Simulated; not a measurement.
# Dielectric response of GaP (110) films, part 3 of 7

How well do thin zincblende GaP (110) films screen a perpendicular field?

Plane-wave DFT, PBE, built-in PAW (the session's first sound run).

So far, gap on the k-mesh (eV): step 2 (relaxing the film, 10 atoms, units 5) 0.972; step 4 (applied field, field 0.05 V/Å) 0.972; step 5 (applied field, field -0.05 V/Å) 0.972; step 7 (field 0.05 V/Å, other threshold, other force threshold) 0.971; step 8 (field -0.05 V/Å, other threshold, other force threshold) 0.971.

### 10. Relaxation, 12 atoms, units 6

This step: plane-wave DFT, PBE, built-in PAW.

System of this step: GaP (110), 6 units. The cell holds 12 atoms: 6 Ga and 6 P. Its edges and angles: a = 3.854 Å, b = 5.450 Å, c = 27.634 Å, α = 90.0°, β = 90.0°, γ = 90.0°. It derives from GaP (zincblende GaP). Vacuum lies along c.

The next thickness, treated alike, so that differences show the interior and the faces cancel.

The input, input.yaml:

```yaml
crystal:
  lattice:
    - [3.85373196, 0.0, 0.0]
    - [0.0, 5.45, 0.0]
    - [0.0, 0.0, 27.6343298937]
  atoms:
    - { symbol: Ga, position: [0.5, 0.5, 0.3256818615] }
    - { symbol: P, position: [0.0, 0.75, 0.3256818615] }
    - { symbol: Ga, position: [0.0, 0.0, 0.3954091169] }
    - { symbol: P, position: [0.5, 0.25, 0.3954091169] }
    - { symbol: Ga, position: [0.5, 0.5, 0.4651363723] }
    - { symbol: P, position: [0.0, 0.75, 0.4651363723] }
    - { symbol: Ga, position: [0.0, 0.0, 0.5348636277] }
    - { symbol: P, position: [0.5, 0.25, 0.5348636277] }
    - { symbol: Ga, position: [0.5, 0.5, 0.6045908831] }
    - { symbol: P, position: [0.0, 0.75, 0.6045908831] }
    - { symbol: Ga, position: [0.0, 0.0, 0.6743181385] }
    - { symbol: P, position: [0.5, 0.25, 0.6743181385] }
kpoints:
  mp_grid: { grid: [8, 6, 1] }
hamiltonian:
  xc: pbe
scf:
  occupations: { method: fixed }
  convergence: { dr2_threshold: 1.0e-09 }
efield:
  axis: 3
  dipole_correction: true
  ramp_position: 0.97
  ramp_width: 0.06
relax:
  f_tol: 0.003
  max_steps: 100
output:
  write_potential: true
  write_density: true
  volumetric_format: npy
```

Run with:

```
$ dft run input.yaml --threads 16 --pin off --max-ram 32768MiB --backend cpu --events-out ev --progress --plain --runs-dir out
```

Numbers of over 12 decimals in the logs are rounded to 6 here.

Output:

```text
[...]
Crystal: 12 atoms, lattice volume = 580.399 Å³
Basis set: ecut = 420 eV, 11323 PW (Γ), exchange–correlation on 54×80×384 points (8 copies of the dense FFT grid, shifted against one another)
Bands: 66, of which v1, the nominal top of the filled ones, is band 54 counted from 1 (53 counted from 0)
Symmetry: 2 space group operations
[...]
- { symbol: Ga, position: [-3.3895091539429225e-18, -0.016689, 0.533897] }
    - { symbol: P, position: [0.500000, 0.237133, 0.536856] }
    - { symbol: Ga, position: [0.500000, 0.479987, 0.609713] }
    - { symbol: P, position: [-2.1064003897771503e-18, 0.732983, 0.605301] }
    - { symbol: Ga, position: [-1.536209504459936e-18, 0.053069, 0.661922] }
    - { symbol: P, position: [0.500000, 0.263518, 0.685228] }
[key lines of the parts left out:]
SCF converged after 7 iterations
Free energy (F): -27235.353773 eV
Fermi energy:    -0.087016 eV
Dipole field:    D = 0.000001 V/Å  (p = 0.000005 e·Å, saw-weighted, corrected)
Work function:   Φ+ = 5.2522 eV   Φ− = 5.2522 eV
```

It took 36 s on 16 threads of Arm Neoverse V2, shared host; peak memory 3.1 GiB.

Relaxation path:

| step | energy less that of the first step (eV) | largest force component (eV/Å) |
| --- | --- | --- |
| 1 | 0.0000 | 1.4425 |
| 2 | -0.9722 | 0.8275 |
| 3 | -1.3293 | 0.2282 |
| 4 | -1.3479 | 0.3152 |
| 5 | -1.3640 | 0.0256 |
| 6 | -1.3642 | 0.0045 |
| 7 | -1.3642 | 0.0013 |

The run keeps the 2 symmetry operations that it works with, so distortions that break them were not tested.

The atoms that moved most (Å):

| atom | dx | dy | dz | length |
| --- | --- | --- | --- | --- |
| Ga11 | 0.000 | 0.289 | -0.343 | 0.448 |
| Ga1 | 0.000 | 0.289 | 0.343 | 0.448 |
| P12 | 0.000 | 0.074 | 0.301 | 0.310 |
| P2 | 0.000 | 0.074 | -0.301 | 0.310 |
| Ga9 | 0.000 | -0.109 | 0.142 | 0.179 |
| Ga3 | 0.000 | -0.109 | -0.142 | 0.179 |
| P4 | 0.000 | -0.093 | -0.020 | 0.095 |
| P10 | 0.000 | -0.093 | 0.020 | 0.095 |

The relaxed structure:

```cif
data_structure
_symmetry_space_group_name_H-M 'P 1'
_symmetry_Int_Tables_number 1
_cell_length_a 3.8537
_cell_length_b 5.4500
_cell_length_c 27.6343
_cell_angle_alpha 90.000
_cell_angle_beta 90.000
_cell_angle_gamma 90.000
_cell_volume 580.40
loop_
_atom_site_label
_atom_site_type_symbol
_atom_site_fract_x
_atom_site_fract_y
_atom_site_fract_z
_atom_site_occupancy
Ga1 Ga 0.50000 0.55307 0.33808 1
P2 P 0.00000 0.76352 0.31477 1
Ga3 Ga 0.00000 0.97999 0.39029 1
P4 P 0.50000 0.23298 0.39470 1
Ga5 Ga 0.50000 0.48331 0.46610 1
P6 P 0.00000 0.73713 0.46314 1
Ga7 Ga 0.00000 0.98331 0.53390 1
P8 P 0.50000 0.23713 0.53686 1
Ga9 Ga 0.50000 0.47999 0.60971 1
P10 P 0.00000 0.73298 0.60530 1
Ga11 Ga 0.00000 0.05307 0.66192 1
P12 P 0.50000 0.26352 0.68523 1
```

The relaxation took 7 steps and lowered the energy by 1.4 eV; the largest force on the free atoms ends at 0.0013 eV/Å.

The gap is 1.13 eV, with the valence edge 5.25 eV and the conduction edge 4.12 eV under the upper vacuum level.

### 11. Single point on the relaxed film, 12 atoms, units 6

The next thickness, treated alike, so that differences show the interior and the faces cancel.

The input, input.yaml:

```yaml
crystal:
  lattice:
    - [3.85373196, 0.0, 0.0]
    - [0.0, 5.45, 0.0]
    - [0.0, 0.0, 27.6343298937]
  atoms:
    - { symbol: Ga, position: [0.5, 0.5530685597, 0.338077594] }
    - { symbol: P, position: [0.0, 0.7635175171, 0.314771822] }
    - { symbol: Ga, position: [0.0, -0.0200133602, 0.390286992] }
    - { symbol: P, position: [0.5, 0.2329834529, 0.3946989672] }
    - { symbol: Ga, position: [0.5, 0.4833109949, 0.4661025493] }
    - { symbol: P, position: [0.0, 0.7371327048, 0.4631439285] }
    - { symbol: Ga, position: [0.0, -0.0166889884, 0.5338974603] }
    - { symbol: P, position: [0.5, 0.2371327255, 0.5368560628] }
    - { symbol: Ga, position: [0.5, 0.4799866941, 0.6097130278] }
    - { symbol: P, position: [0.0, 0.7329834797, 0.6053010169] }
    - { symbol: Ga, position: [0.0, 0.0530686463, 0.6619223974] }
    - { symbol: P, position: [0.5, 0.2635175736, 0.6852281818] }
kpoints:
  mp_grid: { grid: [8, 6, 1] }
hamiltonian:
  xc: pbe
scf:
  occupations: { method: fixed }
  convergence: { dr2_threshold: 1.0e-09 }
efield:
  axis: 3
  dipole_correction: true
  ramp_position: 0.97
  ramp_width: 0.06
output:
  eigenvalues: true
  write_potential: true
  write_density: true
  volumetric_format: npy
  elf: true
```

Output:

```text
[...]
Crystal: 12 atoms, lattice volume = 580.399 Å³
Basis set: ecut = 420 eV, 11323 PW (Γ)
Bands: 66, of which v1, the nominal top of the filled ones, is band 54 counted from 1 (53 counted from 0)
Symmetry: 2 space group operations
k-points: 20 of 48 (time reversal used)
[...]
k-point 1: bands = [... 50 lower, -0.6864, -0.4807, -0.4746, -0.3511, 1.6469, 1.9801, 2.0848, 2.1369, ... 8 higher]
  k-point 2: bands = [... 50 lower, -0.9039, -0.8608, -0.7401, -0.7038, 1.5412, 1.8488, 2.1136, 2.1633, ... 8 higher]
  k-point 19: bands = [... 50 lower, -1.3683, -1.3683, -0.9255, -0.9255, 1.4732, 1.4732, 2.9080, 2.9080, ... 8 higher]
[key lines of the parts left out:]
SCF converged after 12 iterations
Free energy (F): -27235.353795 eV
Fermi energy:    -0.087003 eV
Dipole field:    D = -0.000000 V/Å  (p = -0.000001 e·Å, saw-weighted, corrected)
Work function:   Φ+ = 5.2522 eV   Φ− = 5.2522 eV
```

Run time: 8.2 s. Hardware: 16 threads; peak memory 3.1 GiB.

The gap is 1.13 eV, with the valence edge 5.25 eV and the conduction edge 4.12 eV under the upper vacuum level.

### 12. Atoms held, 12 atoms, units 6, field 0.05 V/Å

input.yaml, as its differences from that of step 11:

```diff
@@ -24,3 +24,3 @@
   occupations: { method: fixed }
-  convergence: { dr2_threshold: 1.0e-09 }
+  convergence: { dr2_threshold: 1.0e-10 }
 efield:
@@ -30,4 +30,4 @@
   ramp_width: 0.06
+  amplitude: 0.05
 output:
-  eigenvalues: true
   write_potential: true
@@ -35,2 +35 @@
   volumetric_format: npy
-  elf: true
```

Output:

```text
[...]
Crystal: 12 atoms, lattice volume = 580.399 Å³
Basis set: ecut = 420 eV, 11323 PW (Γ)
Bands: 66, of which v1, the nominal top of the filled ones, is band 54 counted from 1 (53 counted from 0)
Symmetry: 2 space group operations
k-points: 20 of 48 (time reversal used)
[...]
k-point 0: bands = [... 50 lower, -0.5853, -0.4513, -0.3288, -0.0866, 1.6852, 1.7102, 1.8757, 2.0147, ... 8 higher]
  k-point 1: bands = [... 50 lower, -0.6868, -0.4815, -0.4743, -0.3503, 1.6462, 1.9803, 2.0808, 2.1404, ... 8 higher]
  k-point 2: bands = [... 50 lower, -0.9084, -0.8560, -0.7437, -0.7002, 1.5403, 1.8491, 2.1126, 2.1636, ... 8 higher]
  k-point 19: bands = [... 50 lower, -1.3788, -1.3577, -0.9423, -0.9089, 1.4602, 1.4859, 2.9066, 2.9088, ... 8 higher]
[key lines of the parts left out:]
SCF converged after 14 iterations
Free energy (F): -27235.355447 eV
Fermi energy:    -0.086603 eV
Dipole field:    D = 0.020595 V/Å  (p = 0.066057 e·Å, saw-weighted, corrected)
```

Run time: 8.8 s. Hardware: 16 threads; peak memory 3.1 GiB; 2.2 min of CPU time.

The dipole is 0.0661 e·Å, and the gap on the mesh 1.114 eV.

### 13. Atoms held, 12 atoms, units 6, field -0.05 V/Å

input.yaml, as its differences from that of step 12:

```diff
@@ -30,3 +30,3 @@
   ramp_width: 0.06
-  amplitude: 0.05
+  amplitude: -0.05
 output:
```

Output:

```text
[...]
Crystal: 12 atoms, lattice volume = 580.399 Å³
Basis set: ecut = 420 eV, 11323 PW (Γ)
Bands: 66, of which v1, the nominal top of the filled ones, is band 54 counted from 1 (53 counted from 0)
Symmetry: 2 space group operations
k-points: 20 of 48 (time reversal used)
[...]
k-point 0: bands = [... 50 lower, -0.5853, -0.4513, -0.3288, -0.0866, 1.6852, 1.7102, 1.8757, 2.0147, ... 8 higher]
  k-point 1: bands = [... 50 lower, -0.6868, -0.4815, -0.4743, -0.3503, 1.6462, 1.9803, 2.0808, 2.1404, ... 8 higher]
  k-point 2: bands = [... 50 lower, -0.9084, -0.8560, -0.7437, -0.7002, 1.5403, 1.8491, 2.1126, 2.1636, ... 8 higher]
  k-point 19: bands = [... 50 lower, -1.3788, -1.3577, -0.9423, -0.9089, 1.4602, 1.4859, 2.9066, 2.9088, ... 8 higher]
[key lines of the parts left out:]
SCF converged after 14 iterations
Free energy (F): -27235.355447 eV
Fermi energy:    -0.086603 eV
Dipole field:    D = -0.020594 V/Å  (p = -0.066055 e·Å, saw-weighted, corrected)
```

Elapsed: 8.8 s, on 16 threads; peak memory 3.1 GiB; 2.2 min of CPU time.

The dipole is -0.0661 e·Å, and the gap on the mesh 1.114 eV.

### 14. Response with the atoms held, 12 atoms, units 6

This step: plane-wave DFT, PBE, built-in PAW; response to a field along the normal, atoms held.

Local field over the applied field, running mean. From the potentials at -0.05 and 0.05 V/Å; running mean over 1.927 Å, taken twice. Local field over applied field against z:

z (Å), local field over applied field and a bar:
```
      4.0      0.999 ##############################
      4.5      0.997 ##############################
      5.0      0.990 ##############################
      5.5      0.974 #############################
      6.0      0.936 ############################
      6.5      0.863 ##########################
      7.0      0.746 ######################
      7.5      0.594 #################
      8.0      0.426 ###########
      8.5      0.276 ######
      9.0      0.166 ###
      9.5      0.102 #
     10.0      0.079 
     10.5      0.078 
     11.0      0.083 
     11.5      0.087 
     12.0      0.088 
     12.5      0.087 
     13.0      0.086 
     13.5      0.085 
     14.0      0.085 
     14.5      0.085 
     15.0      0.087 
     15.5      0.088 
     16.0      0.088 
     16.5      0.085 
     17.0      0.079 
     17.5      0.077 
     18.0      0.093 
     18.5      0.144 ##
     19.0      0.242 #####
     19.5      0.383 ##########
     20.0      0.549 ###############
     20.5      0.708 #####################
     21.0      0.836 #########################
     21.5      0.921 ###########################
     22.0      0.967 #############################
     22.5      0.987 ##############################
     23.0      0.996 ##############################
     23.5      0.998 ##############################
```

The induced dipole is that of a conductor 11.38 Å thick.

### 15. Relaxation, 16 atoms, units 8

This step: plane-wave DFT, PBE, built-in PAW.

System of this step: GaP (110), 8 units. The cell holds 16 atoms: 8 Ga and 8 P. Cell: a = 3.854 Å, b = 5.450 Å, c = 31.488 Å, α = 90.0°, β = 90.0°, γ = 90.0°. It derives from GaP (zincblende GaP). Vacuum lies along c.

The next thickness, treated alike, so that differences show the interior and the faces cancel.

The input, input.yaml:

```yaml
crystal:
  lattice:
    - [3.85373196, 0.0, 0.0]
    - [0.0, 5.45, 0.0]
    - [0.0, 0.0, 31.4880618511]
  atoms:
    - { symbol: Ga, position: [0.5, 0.5, 0.2858226093] }
    - { symbol: P, position: [0.0, 0.75, 0.2858226093] }
    - { symbol: Ga, position: [0.0, 0.0, 0.3470161495] }
    - { symbol: P, position: [0.5, 0.25, 0.3470161495] }
    - { symbol: Ga, position: [0.5, 0.5, 0.4082096897] }
    - { symbol: P, position: [0.0, 0.75, 0.4082096897] }
    - { symbol: Ga, position: [0.0, 0.0, 0.4694032299] }
    - { symbol: P, position: [0.5, 0.25, 0.4694032299] }
    - { symbol: Ga, position: [0.5, 0.5, 0.5305967701] }
    - { symbol: P, position: [0.0, 0.75, 0.5305967701] }
    - { symbol: Ga, position: [0.0, 0.0, 0.5917903103] }
    - { symbol: P, position: [0.5, 0.25, 0.5917903103] }
    - { symbol: Ga, position: [0.5, 0.5, 0.6529838505] }
    - { symbol: P, position: [0.0, 0.75, 0.6529838505] }
    - { symbol: Ga, position: [0.0, 0.0, 0.7141773907] }
    - { symbol: P, position: [0.5, 0.25, 0.7141773907] }
kpoints:
  mp_grid: { grid: [8, 6, 1] }
hamiltonian:
  xc: pbe
scf:
  occupations: { method: fixed }
  convergence: { dr2_threshold: 1.0e-09 }
efield:
  axis: 3
  dipole_correction: true
  ramp_position: 0.97
  ramp_width: 0.06
relax:
  f_tol: 0.003
  max_steps: 100
output:
  write_potential: true
  write_density: true
  volumetric_format: npy
```

Output:

```text
[...]
Crystal: 16 atoms, lattice volume = 661.339 Å³
Basis set: ecut = 420 eV, 12975 PW (Γ), exchange–correlation on 54×80×432 points (8 copies of the dense FFT grid, shifted against one another)
Bands: 88, of which v1, the nominal top of the filled ones, is band 72 counted from 1 (71 counted from 0)
Symmetry: 2 space group operations
[...]
- { symbol: Ga, position: [0.5, 0.486728, 0.531749] }
    - { symbol: P, position: [0.0, 0.738935, 0.530520] }
    - { symbol: Ga, position: [0.0, -0.012167, 0.592281] }
    - { symbol: P, position: [0.5, 0.241579, 0.594194] }
    - { symbol: Ga, position: [0.5, 0.483510, 0.658250] }
    - { symbol: P, position: [0.0, 0.736690, 0.654727] }
    - { symbol: Ga, position: [0.0, 0.056930, 0.704370] }
    - { symbol: P, position: [0.5, 0.267796, 0.724634] }
[key lines of the parts left out:]
SCF converged after 6 iterations
Free energy (F): -36314.458284 eV
Fermi energy:    0.807654 eV
Dipole field:    D = 0.000009 V/Å  (p = 0.000033 e·Å, saw-weighted, corrected)
Work function:   Φ+ = 5.2330 eV   Φ− = 5.2333 eV
```

Run time: 57 s. Hardware: 16 threads; peak memory 4.4 GiB.

Relaxation path:

| step | energy less that of the first step (eV) | largest force component (eV/Å) |
| --- | --- | --- |
| 1 | 0.0000 | 1.4772 |
| 2 | -0.9901 | 0.8377 |
| 3 | -1.3554 | 0.2461 |
| 4 | -1.3860 | 0.2183 |
| 5 | -1.3936 | 0.0222 |
| 6 | -1.3937 | 0.0034 |
| 7 | -1.3937 | 0.0008 |

Forces are held to the 2 operations that the run works with; a distortion that breaks them can't arise in this run.

The atoms that moved most (Å):

| atom | dx | dy | dz | length |
| --- | --- | --- | --- | --- |
| Ga1 | 0.000 | 0.310 | 0.309 | 0.438 |
| Ga15 | 0.000 | 0.310 | -0.309 | 0.438 |
| P2 | 0.000 | 0.097 | -0.329 | 0.343 |
| P16 | 0.000 | 0.097 | 0.329 | 0.343 |
| Ga3 | 0.000 | -0.090 | -0.166 | 0.189 |
| Ga13 | 0.000 | -0.090 | 0.166 | 0.189 |
| P14 | 0.000 | -0.073 | 0.055 | 0.091 |
| P4 | 0.000 | -0.073 | -0.055 | 0.091 |

The relaxation took 7 steps and lowered the energy by 1.4 eV; the largest force on the free atoms ends at 8.4e-4 eV/Å.

The gap is 1.10 eV, with the valence edge 5.23 eV and the conduction edge 4.13 eV under the upper vacuum level.

### 16. Single point on the relaxed film, 16 atoms, units 8

The next thickness, treated alike, so that differences show the interior and the faces cancel.

The input, input.yaml:

```yaml
crystal:
  lattice:
    - [3.85373196, 0.0, 0.0]
    - [0.0, 5.45, 0.0]
    - [0.0, 0.0, 31.4880618511]
  atoms:
    - { symbol: Ga, position: [0.5, 0.5569301998, 0.2956298514] }
    - { symbol: P, position: [0.0, 0.767795966, 0.2753658891] }
    - { symbol: Ga, position: [0.0, -0.0164902808, 0.3417495368] }
    - { symbol: P, position: [0.5, 0.2366900289, 0.3452733154] }
    - { symbol: Ga, position: [0.5, 0.4878326305, 0.4077191605] }
    - { symbol: P, position: [0.0, 0.7415788354, 0.4058064743] }
    - { symbol: Ga, position: [0.0, -0.0132721787, 0.4682514046] }
    - { symbol: P, position: [0.5, 0.238935184, 0.4694796709] }
    - { symbol: Ga, position: [0.5, 0.4867277928, 0.5317485832] }
    - { symbol: P, position: [0.0, 0.7389351641, 0.5305203411] }
    - { symbol: Ga, position: [0.0, -0.0121674388, 0.5922808324] }
    - { symbol: P, position: [0.5, 0.2415787678, 0.5941935355] }
    - { symbol: Ga, position: [0.5, 0.4835095795, 0.6582504476] }
    - { symbol: P, position: [0.0, 0.7366899137, 0.6547266979] }
    - { symbol: Ga, position: [0.0, 0.0569300318, 0.7043701512] }
    - { symbol: P, position: [0.5, 0.2677958041, 0.7246341081] }
kpoints:
  mp_grid: { grid: [8, 6, 1] }
hamiltonian:
  xc: pbe
scf:
  occupations: { method: fixed }
  convergence: { dr2_threshold: 1.0e-09 }
efield:
  axis: 3
  dipole_correction: true
  ramp_position: 0.97
  ramp_width: 0.06
output:
  eigenvalues: true
  write_potential: true
  write_density: true
  volumetric_format: npy
```

Output:

```text
[...]
Crystal: 16 atoms, lattice volume = 661.339 Å³
Basis set: ecut = 420 eV, 12975 PW (Γ)
Bands: 88, of which v1, the nominal top of the filled ones, is band 72 counted from 1 (71 counted from 0)
Symmetry: 2 space group operations
k-points: 20 of 48 (time reversal used)
[...]
k-point 0: bands = [... 68 lower, 0.4311, 0.5654, 0.6740, 0.8077, 2.5333, 2.5616, 2.6976, 2.7653, ... 12 higher]
  k-point 1: bands = [... 68 lower, 0.3226, 0.4685, 0.4794, 0.5263, 2.4910, 2.7670, 2.9470, 3.0200, ... 12 higher]
  k-point 2: bands = [... 68 lower, -0.0053, 0.0090, 0.1219, 0.2043, 2.4529, 2.5837, 2.9482, 2.9612, ... 12 higher]
  k-point 19: bands = [... 68 lower, -0.4151, -0.4151, -0.0173, -0.0173, 2.2943, 2.2943, 3.3668, 3.3668, ... 12 higher]
[key lines of the parts left out:]
SCF converged after 12 iterations
Free energy (F): -36314.458309 eV
Fermi energy:    0.807666 eV
Dipole field:    D = 0.000003 V/Å  (p = 0.000010 e·Å, saw-weighted, corrected)
Work function:   Φ+ = 5.2331 eV   Φ− = 5.2332 eV
```

Wall time 14 s (16 threads); peak memory 4.4 GiB; 3.6 min of CPU time.

The gap is 1.10 eV, with the valence edge 5.23 eV and the conduction edge 4.13 eV under the upper vacuum level.

### 17. Single point, 16 atoms, units 8, field 0.05 V/Å

input.yaml, as its differences from that of step 16:

```diff
@@ -28,3 +28,3 @@
   occupations: { method: fixed }
-  convergence: { dr2_threshold: 1.0e-09 }
+  convergence: { dr2_threshold: 1.0e-10 }
 efield:
@@ -34,4 +34,4 @@
   ramp_width: 0.06
+  amplitude: 0.05
 output:
-  eigenvalues: true
   write_potential: true
```

Output:

```text
[...]
Crystal: 16 atoms, lattice volume = 661.339 Å³
Basis set: ecut = 420 eV, 12975 PW (Γ)
Bands: 88, of which v1, the nominal top of the filled ones, is band 72 counted from 1 (71 counted from 0)
Symmetry: 2 space group operations
k-points: 20 of 48 (time reversal used)
[...]
k-point 0: bands = [... 68 lower, 0.4304, 0.5664, 0.6730, 0.8093, 2.5309, 2.5610, 2.6963, 2.7678, ... 12 higher]
  k-point 1: bands = [... 68 lower, 0.3219, 0.4654, 0.4805, 0.5304, 2.4895, 2.7677, 2.9407, 3.0255, ... 12 higher]
  k-point 2: bands = [... 68 lower, -0.0203, 0.0257, 0.1173, 0.2090, 2.4495, 2.5862, 2.9438, 2.9642, ... 12 higher]
  k-point 19: bands = [... 68 lower, -0.4288, -0.4009, -0.0418, 0.0073, 2.2748, 2.3132, 3.3643, 3.3690, ... 12 higher]
[key lines of the parts left out:]
SCF converged after 15 iterations
Free energy (F): -36314.460475 eV
Fermi energy:    0.809304 eV
Dipole field:    D = 0.023700 V/Å  (p = 0.086618 e·Å, saw-weighted, corrected)
```

Elapsed: 15 s, on 16 threads; peak memory 4.4 GiB; 4 min of CPU time.

The dipole is 0.0866 e·Å, and the gap on the mesh 1.072 eV.

(Continued in part 4 of 7.)

[Logs are printed without paths, hosts, clocks, repeated set-up lines and the standing remarks that a program may print on its own settings, such as how far it seeks lower states.]

[Hosts, paths, dates, database ids (printed as entryN), source tags and the programs' standing remarks are cut or masked in the printed files.]

[Maps of the electrostatic potential energy from the program leave out the sawtooth potential of an applied field or a dipole correction, so their vacuum need not be flat; planar profiles and work functions include it.]
